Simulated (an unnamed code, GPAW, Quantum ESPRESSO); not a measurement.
# Photoemission of the MXene Zr3N2 with OH ends, part 7 of 9

What would XPS and angle-resolved spectra of the MXene Zr3N2 with OH ends look like?

unnamed code, Quantum ESPRESSO 7.5 and GPAW 26.7.0; DFT, PBE, plane-wave PAW, default files, scalar-relativistic (the session's first sound run).

So far, work function, upper face (eV): step 2 (relaxing the atoms, PBE) 2.34; step 3 (layer-resolved bands, DOS and potential, PBE) 2.34; step 5 (Quantum ESPRESSO: planar potential) 2.35.

### Step 8. The same cell in GPAW

This step: DFT, PBE, PAW datasets of GPAW, plane waves, scalar-relativistic (GPAW 26.7.0).

GPAW, with its own PAW datasets and plane waves, is a further check on the main run's cell.

File run.py:

```python
import json
import numpy as np
from ase import Atoms
from ase.parallel import paropen
from gpaw import GPAW, PW, FermiDirac, Mixer, MixerDif, setup_paths

atoms = Atoms(['H', 'O', 'Zr', 'N', 'Zr', 'N', 'Zr', 'O', 'H'],
              cell=[[3.25633, 0.0, -0.0], [-1.628165, 2.820064, 0.0], [-0.0, 0.0, 24.26]],
              scaled_positions=[[0.666667, 0.333333, 0.70161], [0.666667, 0.333333, 0.661317], [0.333333, 0.666667, 0.605351], [0.0, 0.0, 0.555541], [0.666667, 0.333333, 0.5], [0.333333, 0.666667, 0.444459], [0.0, 0.0, 0.394649], [0.666667, 0.333333, 0.338683], [0.666667, 0.333333, 0.29839]],
              pbc=(True, True, True))
params = dict(mode=PW(500),
              xc='PBE',
              kpts={'size': (12, 12, 1), 'gamma': True},
              occupations=FermiDirac(0.05),
              nbands=-9,
              maxiter=200,
              txt='gs.txt',
              mixer=Mixer(0.05, 8, 80))
atoms.calc = calc = GPAW(**params)
atoms.get_potential_energy()
ef = calc.get_fermi_level()
nk, ns = len(calc.get_ibz_k_points()), calc.get_number_of_spins()
out = dict(free=atoms.get_potential_energy(force_consistent=True), ef=ef, nel=calc.get_number_of_electrons(), cell=atoms.cell[:], frac=atoms.get_scaled_positions(wrap=False),
           eig=[[calc.get_eigenvalues(k, s) for k in range(nk)] for s in range(ns)], forces=atoms.get_forces(apply_constraint=False))
out['v'] = calc.get_electrostatic_potential().mean(axis=(0, 1))
out['site_potential'] = calc.get_atomic_electrostatic_potentials()
dos = calc.dos(shift_fermi_level=False)
e = ef + np.arange(-30, 12, 0.05)
out['e'], out['dos'] = e - ef, dos.raw_dos(e, width=0.15)
kpts = [[0.333333, 0.333333, 0.0], [0.316667, 0.316667, 0.0], [0.3, 0.3, 0.0], [0.283333, 0.283333, 0.0], ..., [0.35, 0.3, 0.0]]  # list cut here
bands = calc.fixed_density(kpts=kpts, symmetry='off', txt='bands.txt', convergence={'bands': -2})
out['band_e'] = [[bands.get_eigenvalues(k, s) for k in range(len(kpts))] for s in range(ns)]
bands.write('bands.gpw', mode='all')
with paropen('out.json', 'w') as f:
    json.dump(out, f, default=lambda a: a.tolist())
```

Command:

```
$ OMP_NUM_THREADS=1 mpirun -n 8 gpaw python run.py > run.log
```

Numbers of over 12 decimals in the logs are rounded to 6 here.

Log:

```text
__  _  _
 | _ |_)|_||  |
 |__||  | ||/\| - 26.7.0

units:  Angstrom and eV
cores:  8
OpenMP: True

Versions:

Paths:

Git-hashes:

OMP_NUM_THREADS: 1

Environment variables:
  GPAW_CPUPY:          False
  GPAW_DEBUG:          False
  GPAW_MPI_BACKEND:    cgpaw
  GPAW_MPI_OPTIONS:    None
  GPAW_NO_C_EXTENSION: False
  GPAW_NO_GPU_MPI:     False
  GPAW_TRACE:          False
  GPAW_USE_GPUS:       False

Input parameters:
  mode=PW(ecut=500.0),
  kpts=MonkhorstPack(size=(12, 12, 1), gamma=True),
  maxiter=200,
  mixer=Pulay(name='pulay', nmaxold=8, beta=0.05, weight=80, sigma=0.015, g_ss=None),
  nbands=-9,
  occupations=Occupations(name='fermi-dirac', width=0.05, fixmagmom=False),
  xc=XC(name='PBE')

Diagonalizing LCAO Hamiltonian
Converting LCAO to pw mode

            H

            O
         Zr

       N

            Zr
         N

       Zr
            O

            H

Atoms  # Å, Bohr magnetons
|   | symbol |         x |        y |         z |    initial magnetic moments |
|---|--------|-----------|----------|-----------|-----------------------------|
| 0 |      H |  1.628167 | 0.940020 | 17.021059 | ( 0.0000,  0.0000,  0.0000) |
| 1 |      O |  1.628167 | 0.940020 | 16.043550 | ( 0.0000,  0.0000,  0.0000) |
| 2 |     Zr | -0.000002 | 1.880044 | 14.685815 | ( 0.0000,  0.0000,  0.0000) |
| 3 |      N |  0.000000 | 0.000000 | 13.477425 | ( 0.0000,  0.0000,  0.0000) |
| 4 |     Zr |  1.628167 | 0.940020 | 12.130000 | ( 0.0000,  0.0000,  0.0000) |
| 5 |      N | -0.000002 | 1.880044 | 10.782575 | ( 0.0000,  0.0000,  0.0000) |
| 6 |     Zr |  0.000000 | 0.000000 |  9.574185 | ( 0.0000,  0.0000,  0.0000) |
| 7 |      O |  1.628167 | 0.940020 |  8.216450 | ( 0.0000,  0.0000,  0.0000) |
| 8 |      H |  1.628167 | 0.940020 |  7.238941 | ( 0.0000,  0.0000,  0.0000) |

Unit cell  # Å
| periodic |         x |        y |         z |   lengths |     angles |
|----------|-----------|----------|-----------|-----------|------------|
|      yes |  3.256330 | 0.000000 | -0.000000 |  3.256330 |  90.000000 |
|      yes | -1.628165 | 2.820064 |  0.000000 |  3.256330 |  90.000000 |
|      yes | -0.000000 | 0.000000 | 24.260000 | 24.260000 | 120.000004 |

Number of symmetries: 1
Symmetry operations  # r_c * U_cc + t_c -> r_c
|   | kind |            matrix            |
|---|------|------------------------------|
| 0 |  E   |  1, 0, 0,  0, 1, 0,  0, 0, 1 |

BZ-sampling:
  Number of BZ points: 144
  Number of IBZ points: 74

  Monkhorst-Pack size: [12, 12, 1]
  Monkhorst-Pack shift: [0.041667, 0.041667, 0.0]

K-points  # in reciprocal-cell coordinates
|     |                                coordinates |     weight |
|-----|--------------------------------------------|------------|
|   0 | ( -0.00000000,  -0.00000000,   0.00000000) | 0.00694444 |
|   1 | ( -0.00000000,   0.08333333,   0.00000000) | 0.01388889 |
|   2 | ( -0.00000000,   0.16666667,   0.00000000) | 0.01388889 |
|   3 | ( -0.00000000,   0.25000000,   0.00000000) | 0.01388889 |
|   4 | ( -0.00000000,   0.33333333,   0.00000000) | 0.01388889 |
|   5 | ( -0.00000000,   0.41666667,   0.00000000) | 0.01388889 |
|   6 | ( -0.00000000,   0.50000000,   0.00000000) | 0.00694444 |
|   7 | (  0.08333333,  -0.41666667,   0.00000000) | 0.01388889 |
|   8 | (  0.08333333,  -0.33333333,   0.00000000) | 0.01388889 |
|   9 | (  0.08333333,  -0.25000000,   0.00000000) | 0.01388889 |
| ... |                                            |            |
|  73 | (  0.50000000,   0.50000000,   0.00000000) | 0.00694444 |

Plane wave coefficients: 5712
Cutoff: 500.0 eV

Spin-components: 1 (collinear spins)
Bands:           39
Projectors:      44
Spin-degeneracy: 2
Datatype:        complex128

  Storage: CPU
  Wave functions: 257_615_904 bytes (32_201_988 per core)
  Projectors: 244_404_832 bytes (30_550_604 per core)

Parallelization:
  kpt:    8
  domain: 1
  band:   1

Density:
  Valence electrons: 60.0
  Components: 1
  Grid points: [ 18  18 126]
  Charge: 0.0  # |e|

Potential:
  Grid points: [ 18  18 126]

species:
  H:
    name:    Hydrogen
    Z:       1.0
    valence: 1
    core:    0
    charge:  0.0  # [|e|]
    file:    H.PBE.gz
    compensation charges:
      type: gauss
      rc: 0.15  # [Å]
      lmax: 2
    cutoffs:
      filter: 0.85  # [Å]
      core: 0.53  # [Å]
    projectors
    | kind |    occ | energy [eV] | rcut [Å] |
    |------|--------|-------------|----------|
    |   1s |  1.000 |      -6.494 |    0.476 |
    |    s |        |      20.717 |    0.476 |
    |    p |        |       0.000 |    0.476 |

    Using partial waves for H as LCAO basis

  O:
    name:    Oxygen
    Z:       8.0
    valence: 6
    core:    2
    charge:  0.0  # [|e|]
    file:    O.PBE.gz
    compensation charges:
      type: gauss
      rc: 0.21  # [Å]
      lmax: 2
    cutoffs:
      filter: 1.17  # [Å]
      core: 0.83  # [Å]
    projectors
    | kind |    occ | energy [eV] | rcut [Å] |
    |------|--------|-------------|----------|
    |   2s |  2.000 |     -23.961 |    0.688 |
    |   2p |  4.000 |      -9.029 |    0.598 |
    |    s |        |       3.251 |    0.688 |
    |    p |        |      18.182 |    0.598 |
    |    d |        |       0.000 |    0.619 |

    Using partial waves for O as LCAO basis

  Zr:
    name:    Zirconium
    Z:       40.0
    valence: 12
    core:    28
    charge:  0.0  # [|e|]
    file:    Zr.PBE.gz
    compensation charges:
      type: gauss
      rc: 0.40  # [Å]
      lmax: 2
    cutoffs:
      filter: 2.39  # [Å]
      core: 1.59  # [Å]
    projectors
    | kind |    occ | energy [eV] | rcut [Å] |
    |------|--------|-------------|----------|
    |   4s |  2.000 |     -54.478 |    1.323 |
    |   5s |  2.000 |      -4.438 |    1.323 |
    |   4p |  6.000 |     -32.467 |    1.334 |
    |   5p |  0.000 |      -1.470 |    1.334 |
    |   4d |  2.000 |      -3.600 |    1.244 |
    |    d |        |      23.611 |    1.244 |

    Using partial waves for Zr as LCAO basis

  N:
    name:    Nitrogen
    Z:       7.0
    valence: 5
    core:    2
    charge:  0.0  # [|e|]
    file:    N.PBE.gz
    compensation charges:
      type: gauss
      rc: 0.18  # [Å]
      lmax: 2
    cutoffs:
      filter: 1.11  # [Å]
      core: 0.96  # [Å]
    projectors
    | kind |    occ | energy [eV] | rcut [Å] |
    |------|--------|-------------|----------|
    |   2s |  2.000 |     -18.583 |    0.603 |
    |   2p |  3.000 |      -7.089 |    0.529 |
    |    s |        |       8.629 |    0.603 |
    |    p |        |      20.123 |    0.529 |
    |    d |        |       0.000 |    0.577 |

    Using partial waves for N as LCAO basis

Reference energy: -300750.841641  # eV

eigensolver:
  PPCG
  Converge bands: occupied
  niter=2

density mixing:
  Pulay-Mixer
  Linear mixing parameters: 0.05
  Old densities: 8
  Fourier metric: weight=80, sigma=0.015

occupation numbers:
  Fermi-Dirac:
    width: 0.0500  # eV

poisson solver:
  ecut: 4000.0  # eV

xc functional:
  name: PBE with 2 nearest neighbor stencil

convergence criteria:
- Maximum [total energy] change in last 3 cyles: 0.0005 eV / valence electron
- Maximum integral of absolute [dens]ity change: 0.0001 electrons / valence electron
- Maximum integral of absolute [eigenst]ate change: 4e-08 eV^2 / valence electron
maximum number of iterations: 200

SCF iterations
|iter     |      energy | eigst |  dens |
|---------|-------------|-------|-------|
|iter:   1|  -76.732551 | +0.49 |       |
|iter:   2|  -73.972381 | -0.73 | -0.89 |
|iter:   3|  -70.019070 | -0.35 | -0.96 |
|iter:   4|  -68.879973 | -0.86 | -1.18 |
|iter:   5|  -68.819985 | -1.47 | -1.41 |
|iter:   6|  -68.853315 | -1.86 | -1.50 |
|iter:   7|  -68.840718 | -1.95 | -1.54 |
|iter:   8|  -68.885328 | -1.73 | -1.73 |
|iter:   9|  -68.842644 | -1.88 | -1.85 |
|iter:  10|  -69.192093 | -1.50 | -2.01 |
|iter:  11|  -69.167231 | -2.68 | -1.67 |
|iter:  12|  -68.980067 | -2.83 | -1.66 |
|iter:  13|  -68.835146 | -2.30 | -1.84 |
|iter:  14|  -68.831338 | -3.71 | -2.35 |
|iter:  15|  -68.829853c| -3.94 | -2.48 |
|iter:  16|  -68.829390c| -4.12 | -2.70 |
|iter:  17|  -68.830142c| -4.08 | -2.84 |
|iter:  18|  -68.830265c| -4.70 | -3.12 |
|iter:  19|  -68.830183c| -4.88 | -3.15 |
|iter:  20|  -68.829819c| -4.46 | -3.24 |
|iter:  21|  -68.829987c| -3.98 | -3.90 |
|iter:  22|  -68.830355c| -3.53 | -3.92 |
|iter:  23|  -68.831036c| -3.51 | -3.82 |
|iter:  24|  -68.831621c| -3.13 | -3.75 |
|iter:  25|  -68.831867c| -3.66 | -3.65 |
|iter:  26|  -68.832017c| -4.01 | -3.60 |
|iter:  27|  -68.832163c| -4.39 | -3.62 |
|iter:  28|  -68.832222c| -5.62 | -3.69 |
|iter:  29|  -68.832269c| -6.35 | -3.80 |
|iter:  30|  -68.832335c| -6.47 | -3.97 |
|iter:  31|  -68.832358c| -7.11 | -4.26c|
|iter:  32|  -68.832338c| -7.41c| -4.42c|

Converged in 32 steps
Energy contributions relative to reference atoms: (reference = -300750.841641)

Energy contributions:
  Kinetic:          44.870658
  Coulomb:         -50.259310
  Zero:              0.765891
  External:          0.000000
  Xc:              -64.201073
  Entropy:          -0.017008
  Spinorbit:         0.000000
  ----------------------------
  Free energy:     -68.840842
  Extrapolated:    -68.832338

dipole moment: (-9.354835, -17.662986, 0.000058)  # |e|*Ang

Fermi level: 3.311
Eigenvalues  # (at kpt = [-0.000, -0.000, 0.000])
| band index |      eig [eV] | occ [0-2] |
|------------|---------------|-----------|
|          0 |       -46.591 |     2.000 |
|        ... |               |           |
|         25 |        -1.436 |     2.000 |
|         26 |        -0.549 |     2.000 |
|         27 |        -0.549 |     2.000 |
|         28 |         2.872 |     2.000 |
|         29 |         3.005 |     1.996 |
|         30 |         3.005 |     1.996 |
|         31 |         3.146 |     1.929 |
|         32 |         3.155 |     1.915 |
|         33 |         3.911 |     0.000 |
|         34 |         4.198 |     0.000 |
|         35 |         4.198 |     0.000 |
|         36 |         4.868 |     0.000 |
|         37 |         5.353 |     0.000 |
|         38 |         5.353 |     0.000 |

No gap
No difference between direct/indirect transitions

Forces  # eV/Ang
|        x |        y |        z |
|----------|----------|----------|
| -0.00000 |  0.00001 |  0.18038 |  # H    0
| -0.00028 |  0.00019 | -0.28696 |  # O    1
|  0.00021 | -0.00013 |  0.00356 |  # Zr   2
|  0.00007 | -0.00004 | -0.00457 |  # N    3
| -0.00019 |  0.00010 | -0.00028 |  # Zr   4
|  0.00008 | -0.00005 |  0.00492 |  # N    5
|  0.00009 | -0.00005 | -0.00327 |  # Zr   6
| -0.00023 |  0.00011 |  0.28770 |  # O    7
|  0.00001 | -0.00001 | -0.18047 |  # H    8

  Init:     2.882  # ╸
  Forces:   0.556  #

Max RSS: 366.043  # MiB
```

Numbers from this step:

```yaml
free_energy: -68.8408 eV
fermi_energy: 3.311 eV
work_function_upper_face: 2.364 eV
work_function_lower_face: 2.364 eV
dos_at_the_fermi_level: 2.104 states/eV/cell
```

A(k,E), total over k along the path and E. Zero: Fermi level.

Ten even steps from '_' (0.11 eV⁻¹) to '@' (5.75 eV⁻¹), each cell a mean:
```
==--..__..----::--::..::::::..::--==++++==::______..::----==
==--::::....====================--==++==..____________::==--
==::::----====**##**++++++++====****==..______________..==++
==--........::::==****======**##**==..______________..::..==
..----..______....--**@@@@@@##==--::::::....____......__....
____::==::....::----==--------..______..............____..__
______..::------::::..______..::..____________________..____
____________....________________....__________________..____
__________________________________....______________..______
____________________________________....__________..________
______________________________________..::::......__________
__________________________________________........__________
____________________..::----....__________......____________
____________....::--====----==----::::::::::::::::..________
......::::--==++++++====--====++====------------====--::....
%%%%%%%%%%##**++======++++++====++++++++++++++++++**######%%
**********++****++==--::::::--======++++++========++********
::::----==++**********++++++**######++==================::::
++++******++++++********##******++++++++++++++**++======++++
%%**++====++++==--::::------::::--======::::......::--==**%%
----====--::..........................--==--::::::--====----
________________________________________..::--------::..____
```
Columns: k along the path (Å⁻¹) from 0 to 3.04; rows upwards: E (eV) from -7.7 to 1.61.

Peaks of A(k,E) at the labelled points: for each region the eleven nearest the zero at most, each over 6 % of that point's highest, less those above the energy where the solved bands run out; weight and spread sum the levels within three half widths or 0.3 eV, so near peaks share levels. Peaks of the spectral function, the first 40 of 59 rows:

| point | weight on | E (eV) | A (1/eV) | weight near the peak | rms spread of levels (eV) |
| --- | --- | --- | --- | --- | --- |
| K | total | -6.54 | 5.271 | 5 | 0.183 |
| K | total | -5.16 | 6.789 | 5 | 0.092 |
| K | total | 0.36 | 4.978 | 4 | 0.257 |
| K | total | 0.94 | 2.474 | 5 | 0.515 |
| K | total | 1.52 | 3.568 | 3 | 0.274 |
| K | top | -6.8 | 2.038 | 1.837 | 0.155 |
| K | top | -5.16 | 0.895 | 0.643 | 0.095 |
| K | top | 0.36 | 1.164 | 1.059 | 0.286 |
| K | top | 0.94 | 0.85 | 1.544 | 0.488 |
| K | top | 1.52 | 1.279 | 1.113 | 0.275 |
| K | middle | -6.38 | 1.942 | 1.326 | 0.102 |
| K | middle | -5.16 | 4.999 | 3.713 | 0.091 |
| K | middle | 0.36 | 2.651 | 1.881 | 0.198 |
| K | middle | 1.52 | 1.009 | 0.774 | 0.269 |
| Γ | total | -6.82 | 2.139 | 1 | 0 |
| Γ | total | -6.1 | 5.265 | 4 | 0.105 |
| Γ | total | -4.84 | 4.696 | 3 | 0.063 |
| Γ | total | -3.86 | 3.472 | 2 | 0 |
| Γ | total | -0.26 | 6.686 | 5 | 0.105 |
| Γ | total | 0.88 | 4.073 | 3 | 0.14 |
| Γ | total | 1.54 | 2.032 | 1 | 0 |
| Γ | top | -6.04 | 1.999 | 1.533 | 0.104 |
| Γ | top | -4.84 | 1.015 | 0.633 | 0.062 |
| Γ | top | -3.86 | 0.554 | 0.302 | 0 |
| Γ | top | -0.2 | 2.076 | 1.545 | 0.109 |
| Γ | top | 0.88 | 1.39 | 0.97 | 0.129 |
| Γ | top | 1.54 | 0.515 | 0.231 | 0 |
| Γ | middle | -6.82 | 1.273 | 0.698 | 0 |
| Γ | middle | -6.18 | 1.462 | 0.935 | 0.093 |
| Γ | middle | -4.84 | 2.667 | 1.733 | 0.063 |
| Γ | middle | -3.86 | 2.364 | 1.396 | 0 |
| Γ | middle | -0.32 | 2.739 | 1.871 | 0.08 |
| Γ | middle | 0.62 | 1.29 | 1.059 | 0.149 |
| Γ | middle | 0.86 | 1.3 | 1.059 | 0.149 |
| Γ | middle | 1.54 | 1 | 0.538 | 0 |
| M | total | -7.64 | 2.053 | 2 | 0.201 |
| M | total | -7.28 | 2.131 | 2 | 0.201 |
| M | total | -6.16 | 4.494 | 3 | 0.082 |
| M | total | -5.06 | 4.047 | 4 | 0.284 |
| M | total | -4.66 | 2.602 | 4 | 0.406 |

From the Fermi level. The planar mean, electrostatic potential by z:

| z (Å) | planar mean, electrostatic potential (eV) |
| --- | --- |
| 0.0 | 2.36 |
| 0.5 | 2.36 |
| 1.0 | 2.36 |
| 1.5 | 2.36 |
| 2.0 | 2.36 |
| 2.5 | 2.36 |
| 3.0 | 2.35 |
| 3.5 | 2.33 |
| 4.0 | 2.30 |
| 4.5 | 2.24 |
| 5.0 | 2.14 |
| 5.5 | 1.95 |
| 6.0 | 1.61 |
| 6.5 | 0.993 |
| 7.0 | -0.481 |
| 7.5 | -0.521 |
| 8.0 | -6.28 |
| 8.5 | -7.33 |
| 9.0 | -11.2 |
| 9.5 | -22.9 |
| 10.0 | -14.9 |
| 10.5 | -9.50 |
| 11.0 | -9.48 |
| 11.5 | -9.41 |
| 12.0 | -21.7 |
| 12.5 | -16.0 |
| 13.0 | -6.69 |
| 13.5 | -12.8 |
| 14.0 | -9.60 |
| 14.5 | -21.1 |
| 15.0 | -18.3 |
| 15.5 | -6.93 |
| 16.0 | -10.1 |
| 16.5 | -1.70 |
| 17.0 | -1.25 |
| 17.5 | 0.418 |
| 18.0 | 1.34 |
| 18.5 | 1.79 |
| 19.0 | 2.05 |
| 19.5 | 2.20 |
| 20.0 | 2.28 |
| 20.5 | 2.32 |
| 21.0 | 2.34 |
| 21.5 | 2.35 |
| 22.0 | 2.36 |
| 22.5 | 2.36 |
| 23.0 | 2.36 |
| 23.5 | 2.36 |
| 24.0 | 2.36 |

The DOS has structure finer than the step of the table below, so its rows give means over 1 eV, whole bins alone (the curve runs from -23.4 to 1.65 eV). Peaks (eV: height): -21.9: 13.7, -15.2: 5.72, -9.8: 10.5, -7.0: 5.75, -6.0: 11.0, -5.2: 12.3, 0.5: 4.99.

DOS against E, zero at the Fermi level; means over each step:

E (eV), DOS (states/eV/cell) and a bar:
```
      -22        4.0 ###############
      -21        0.0 
      -20        0.0 
      -19        0.0 
      -18        0.0 
      -17        0.0 
      -16        1.0 ####
      -15        3.0 ###########
      -14        0.0 
      -13        0.0 
      -12        0.0 
      -11        0.0 
      -10        4.0 ###############
       -9        0.0 
       -8        0.2 #
       -7        3.8 ##############
       -6        6.4 ########################
       -5        8.1 ##############################
       -4        1.4 #####
       -3        0.4 #
       -2        0.8 ###
       -1        1.3 #####
        0        3.1 ############
        1        3.5 #############
```

Levels are drawn here with a half width of 0.2 eV, so heights of A(k,E) don't compare between steps with other widths.

(Part 7 of 9 ends here.)

[Logs are printed without paths, hosts, clocks, repeated set-up lines and the standing remarks that a program may print on its own settings, such as how far it seeks lower states.]

[Hosts, paths, dates, database ids (printed as entryN), source tags and the programs' standing remarks are cut or masked in the printed files.]

[Maps of the electrostatic potential energy from the unnamed code leave out the sawtooth potential of an applied field or a dipole correction, so their vacuum need not be flat; work functions include it.]
